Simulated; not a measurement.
# A low-energy model for TiI2 (1T sheet): bands, U and J, part 2 of 2

Wanted: the parameters of a Hubbard-Kanamori model for TiI2 (1T sheet).

Non-magnetic PBE, then constrained RPA, plane waves, PAW.

So far. Step 3 (Constrained RPA: Ti t2g, bands v1 to c2, 6×6×1 mesh …): On the Ti t2g shell, screening brings the on-site interaction from 13.3 eV down to U = 3.57 eV.

### 4. Constrained RPA: Ti d, bands v1 to c4, 6×6×1 mesh, medium accuracy

Level of this step: constrained RPA on PBE, plane waves, PAW.

The input, input.yaml:

```yaml
crystal:
  lattice:
    - [0.0, 2.71687646, 2.71687646]
    - [2.71687646, -2.71687646, 0.0]
    - [17.65698339, 17.65698339, -17.65698339]
  atoms:
    - { symbol: Ti, position: [0.0, 0.0, 0.3170311585] }
    - { symbol: I, position: [0.3333333333, 0.6666666667, 0.3747372312] }
    - { symbol: I, position: [0.6666666667, 0.3333333333, 0.2593250857] }
  periodic: [true, true, false]
kpoints:
  mp_grid: { grid: [6, 6, 1] }
hamiltonian:
  xc: pbe
scf:
  occupations: { method: gaussian, width: 0.08 }
  n_extra_bands: 19
  max_iter: 150
  lower_state_search: "off"
output:
  crpa:
    kmesh: [6, 6, 1]
    target_bands: [v1, c4]
    projections: [{ species: Ti, l: d, shell: 3 }]
  local_orbitals:
    kmesh: [12, 12, 1]
    orbitals: [{ species: Ti, l: d, shell: 3 }]
    window: { bands: [v1, c4] }
    seedname: lo
```

Launch:

```
> dft run input.yaml --threads 4 --pin off --max-ram 14745MiB --backend cpu --events-out ev --progress --plain --runs-dir out
```

Numbers of over 12 decimals in the logs are rounded to 6 here.

The log of the run:

```text
[...]
Crystal: 3 atoms, lattice volume = 391.001 Å³
Basis set: ecut = 420 eV, 7579 PW (Γ)
Bands: 42, of which v1, the nominal top of the filled ones, is band 23 counted from 1 (22 counted from 0)
Symmetry: 12 space group operations
[...]
k-points: 7 of 36
[...]
SCF iter   1: F=—  HF=-17527.314074 eV  |F-HF|=—  |Δ(HF+E_count)|=         —  Δρ=1.78e-3  dr2=5.25e-2  ethr=1.77e-3  ⟨swp⟩=11.7  Hψ=2057  notcnv=0  defer=49
[...]
SCF iter   8: F=-17527.306567 eV  HF=-17527.306567 eV  |F-HF|=2.18e-8  |Δ(HF+E_count)|=   6.13e-8  Δρ=9.75e-7  dr2=3.80e-9  ethr=2.17e-10  ⟨swp⟩=20.9  Hψ=2284  notcnv=0
SCF 1 converged in 8 iterations: F = -17527.306567 eV  dr2 = 3.80e-9
[...]
cRPA screening: q 1/36
cRPA screening: q 2/36
cRPA screening: q 8/36 (q-point 3)
cRPA screening: q 14/36 (q-point 4)
cRPA screening: q 17/36 (q-point 8)
cRPA screening: q 23/36 (q-point 9)
cRPA screening: q 35/36 (q-point 15)
SCF converged after 8 iterations
Free energy (F): -17527.306567 eV
[...]
Internal energy: -17527.295510 eV  (E = F + TS)
E sigma→0 (E₀):  -17527.301038 eV
Entropy (-TS):   -0.011057 eV (-3.686 meV/atom)
Fermi energy:    -3.573308 eV
[...]
--- Band table (eV; the first three rows and the last of 7) ---
  k-point 0: bands = [... 19 lower, -6.8257, -5.6016, -5.6016, -3.7160, -3.6289, -3.6289, -2.0796, -2.0796, ... 15 higher]
  k-point 1: bands = [... 19 lower, -6.9363, -6.8937, -6.0610, -3.8437, -3.3122, -3.2921, -2.4743, -2.1406, ... 15 higher]
  k-point 2: bands = [... 19 lower, -7.3133, -7.0878, -6.6403, -4.2359, -2.9672, -2.8764, -2.0675, -2.0382, ... 15 higher]
  k-point 6: bands = [... 19 lower, -8.3080, -7.6706, -7.6706, -3.1161, -3.1161, -3.0559, -2.0899, -2.0899, ... 15 higher]
  the weakly bound empty levels are not read free of the cell's end (no_gap_told)
[...]
bands read: the sum over 54 bands ends inside a degenerate multiplet in 2 slots, whose members it reads at an even weight; the widest, k=14: bands 54 to 55 (counted from 1) at 1/2 each
  χ-basis size per q: N_G = 1386..1439
[...]
Site 0, 3D, 5 of 5 d orbitals (Wannier functions 1, 2, 3, 4, 5; wannier90's mr 1, 2, 3, 4, 5):
      screened: U = 3.9315 eV, U' = 3.2536 eV, J = 0.3256 eV
      screened d-shell averages: U_bar = F0 = 3.3892 eV, J_bar = 0.4612 eV
      screened, to within: U = 1.3e-2 eV, U' = 1.3e-2 eV, J = 6.0e-4 eV
      screened d-shell averages, to within: U_bar = 1.2e-2 eV, J_bar = 8.4e-4 eV
      bare: V = 13.3149 eV, V' = 12.4156 eV, J = 0.4237 eV
      bare d-shell averages: V_bar = F0 = 12.5955 eV, J_bar = 0.6035 eV
[...]
```

The job ended after 6.9 min (4 threads of Arm Neoverse V2, shared host; peak memory 2.2 GiB).

This step gave:

| Property | Result |
| --- | --- |
| U | 3.932 eV |
| U prime (inter-orbital) | 3.254 eV |
| J | 0.3256 eV |
| bare V | 13.31 eV |
| bare J | 0.4237 eV |
| stated bound on U | 0.01292 eV |
| U over bare V | 0.2953 |
| electrons in the window | 2.000 |
| head of the constrained inverse dielectric matrix | 0.6658 |
| least eigenvalue of the projection's overlap | 0.6150 |
| target functions | 5 |
| bands in the sums | 54 |
| r.m.s. miss of the model bands | 6.08e-4 eV |
| width of the target bands | 2.747 eV |
| weight of the projected orbitals in the window | 0.8267 |

On the Ti d shell, screening brings the on-site interaction from 13.3 eV down to U = 3.93 eV.

Kanamori averages over each shell's functions. Crpa shells, by row:

| site | element | shell | orbitals | U (eV) | U' (eV) | J (eV) | bare V (eV) | bare V' (eV) | bare J (eV) | bound on U (eV) |
| --- | --- | --- | --- | --- | --- | --- | --- | --- | --- | --- |
| 1 | Ti | 3D | 5 | 3.932 | 3.254 | 0.3256 | 13.31 | 12.42 | 0.4237 | 0.01292 |

Density-density elements U_iijj, eV. U matrix, by row:

| orbital | Ti1 dz2 | Ti1 dxz | Ti1 dyz | Ti1 dx2-y2 | Ti1 dxy |
| --- | --- | --- | --- | --- | --- |
| Ti1 dz2 | 3.734 | 3.348 | 3.348 | 2.993 | 3.098 |
| Ti1 dxz | 3.348 | 4.063 | 3.319 | 3.181 | 3.319 |
| Ti1 dyz | 3.348 | 3.319 | 4.063 | 3.181 | 3.319 |
| Ti1 dx2-y2 | 2.993 | 3.181 | 3.181 | 3.734 | 3.431 |
| Ti1 dxy | 3.098 | 3.319 | 3.319 | 3.431 | 4.063 |

Exchange elements U_ijji, eV. J matrix, by row:

| orbital | Ti1 dz2 | Ti1 dxz | Ti1 dyz | Ti1 dx2-y2 | Ti1 dxy |
| --- | --- | --- | --- | --- | --- |
| Ti1 dz2 | - | 0.258 | 0.258 | 0.371 | 0.375 |
| Ti1 dxz | 0.258 | - | 0.367 | 0.336 | 0.367 |
| Ti1 dyz | 0.258 | 0.367 | - | 0.336 | 0.367 |
| Ti1 dx2-y2 | 0.371 | 0.336 | 0.336 | - | 0.219 |
| Ti1 dxy | 0.375 | 0.367 | 0.367 | 0.219 | - |

Projected local orbitals of the target window. Electronic bands along the path, in eV, zero at the Fermi level; # counts the bands kept:

| point | #1 | #2 | #3 | #4 | #5 |
| --- | --- | --- | --- | --- | --- |
| Γ | -0.14 | -0.06 | -0.06 | 1.49 | 1.49 |
| halfway | -0.47 | 0.47 | 0.48 | 1.19 | 1.46 |
| M | -0.83 | 0.73 | 0.97 | 1.62 | 1.92 |
| halfway | -0.26 | 0.68 | 0.84 | 1.30 | 1.84 |
| K | 0.46 | 0.46 | 0.52 | 1.48 | 1.48 |
| halfway | -0.06 | 0.05 | 0.75 | 1.11 | 1.51 |
| Γ | -0.14 | -0.06 | -0.06 | 1.49 | 1.49 |

The same for Kohn-Sham, solved directly:

| point | #1 | #2 | #3 | #4 | #5 |
| --- | --- | --- | --- | --- | --- |
| Γ | -0.14 | -0.06 | -0.06 | 1.49 | 1.49 |
| M | -0.83 | 0.73 | 0.97 | 1.62 | 1.92 |
| K | 0.46 | 0.46 | 0.52 | 1.48 | 1.48 |
| Γ | -0.14 | -0.06 | -0.06 | 1.49 | 1.49 |

The first set of electronic bands as a text plot (rows in eV, shown from -0.8 to 1.3 only):

```
    1.3 |   **                      **     **         ***  **
    1.2 |         **                         **       *****
    1.1 |     ****                             *******
    1.0 |                   ****
    0.9 |               ****    ***            ***
    0.8 |                          **        **   **
    0.7 |             *************  *     **       **
    0.6 |           ****           *****
    0.5 |           **                *****           ***
    0.5 |         **                     **
    0.4 |       **                      *  **            **
    0.3 |     **                             **
    0.2 |     **                      **     *****         **
    0.1 |   **                                 *****
    0.0 | **                         *            **************
   -0.1 |*                          *               *************
   -0.2 |*****                                               ****
   -0.3 |     **                   *
   -0.3 |       **
   -0.4 |         **              *
   -0.5 |
   -0.6 |           **          **
   -0.7 |             **       *
   -0.8 |               *******
         Γ                   M           K                      Γ
```

Onsite levels, by row:

| orbital | level less Fermi level (eV) |
| --- | --- |
| Ti1 dz2 | 1.426 |
| Ti1 dxz | 0.299 |
| Ti1 dyz | 0.299 |
| Ti1 dx2-y2 | 1.426 |
| Ti1 dxy | 0.299 |

Largest distinct elements between sites. Hoppings, by row:

| from | to | cell | distance (Å) | t (eV) |
| --- | --- | --- | --- | --- |
| Ti1 dxz | Ti1 dxz | -1 -1 0 | 3.842 | -0.3292 |
| Ti1 dx2-y2 | Ti1 dx2-y2 | 0 1 0 | 3.842 | -0.1069 |
| Ti1 dx2-y2 | Ti1 dx2-y2 | 0 2 0 | 7.684 | 0.0911 |
| Ti1 dyz | Ti1 dyz | -1 -1 0 | 3.842 | 0.0851 |
| Ti1 dz2 | Ti1 dz2 | -1 -1 0 | 3.842 | -0.0731 |
| Ti1 dz2 | Ti1 dxy | 0 1 0 | 3.842 | 0.068 |
| Ti1 dz2 | Ti1 dz2 | 2 0 0 | 7.684 | 0.0597 |
| Ti1 dx2-y2 | Ti1 dyz | 1 0 0 | 3.842 | -0.0589 |
| Ti1 dz2 | Ti1 dxy | -2 -1 0 | 6.655 | 0.0585 |
| Ti1 dx2-y2 | Ti1 dz2 | -1 -1 0 | 3.842 | 0.0585 |
| Ti1 dz2 | Ti1 dx2-y2 | -2 0 0 | 7.684 | 0.0543 |
| Ti1 dyz | Ti1 dx2-y2 | -1 -2 0 | 6.655 | -0.0507 |

### 5. The windows together

Times are wall times on 4 threads of Arm Neoverse V2, shared host, good to a factor of about two.

| target | bands | functions | width (eV) | bare V (eV) | U (eV) | U′ (eV) | J (eV) | U/V | time |
| --- | --- | --- | --- | --- | --- | --- | --- | --- | --- |
| Ti t2g | v1–c2 | 3 | 1.80 | 13.31 | 3.57 | 2.87 | 0.33 | 0.27 | 4.4 min |
| Ti d | v1–c4 | 5 | 2.75 | 13.31 | 3.93 | 3.25 | 0.33 | 0.30 | 6.9 min |

### 6. Results

* Ti t2g: U 3.57 eV, U′ 2.87 eV, J 0.33 eV, bare V 13.3 eV
* Ti d: U 3.93 eV, U′ 3.25 eV, J 0.33 eV, bare V 13.3 eV
* method: constrained RPA on non-magnetic PBE, 6×6×1 mesh, static; search for lower states off

**Reading.** For Ti t2g, screening cuts the on-site interaction from 13.31 eV to 3.57 eV (27 %), while J goes only from 0.45 eV to 0.33 eV: the monopole is screened far more than the multipoles. U − 2J differs from U′ by +0.03 eV, so the Kanamori relation holds well. U is 2.0 times the width of the target bands. With the window Ti d U becomes 3.93 eV and the bare V 13.31 eV, so U/V goes from 0.27 to 0.30. The parent state is non-magnetic and the interaction static (zero frequency); U depends on the window and the orbitals, so it belongs to this model alone. The bands cross the Fermi level under this constraint, which need not be the crystal's state: magnetic order, correlation or a lattice distortion may open a gap.

[Paths, hosts, dates, memory and timing lines, banners, echoed tables and standing remarks are left out of the program output.]

[Logs are printed without paths, hosts, clocks, repeated set-up lines and the standing remarks that a program may print on its own settings, such as how far it seeks lower states.]

[Runs of the session that timed out or met a known fault of the program may be left out.]

[Hosts, paths, dates, database ids (printed as entryN), source tags and the programs' standing remarks are cut or masked in the printed files.]
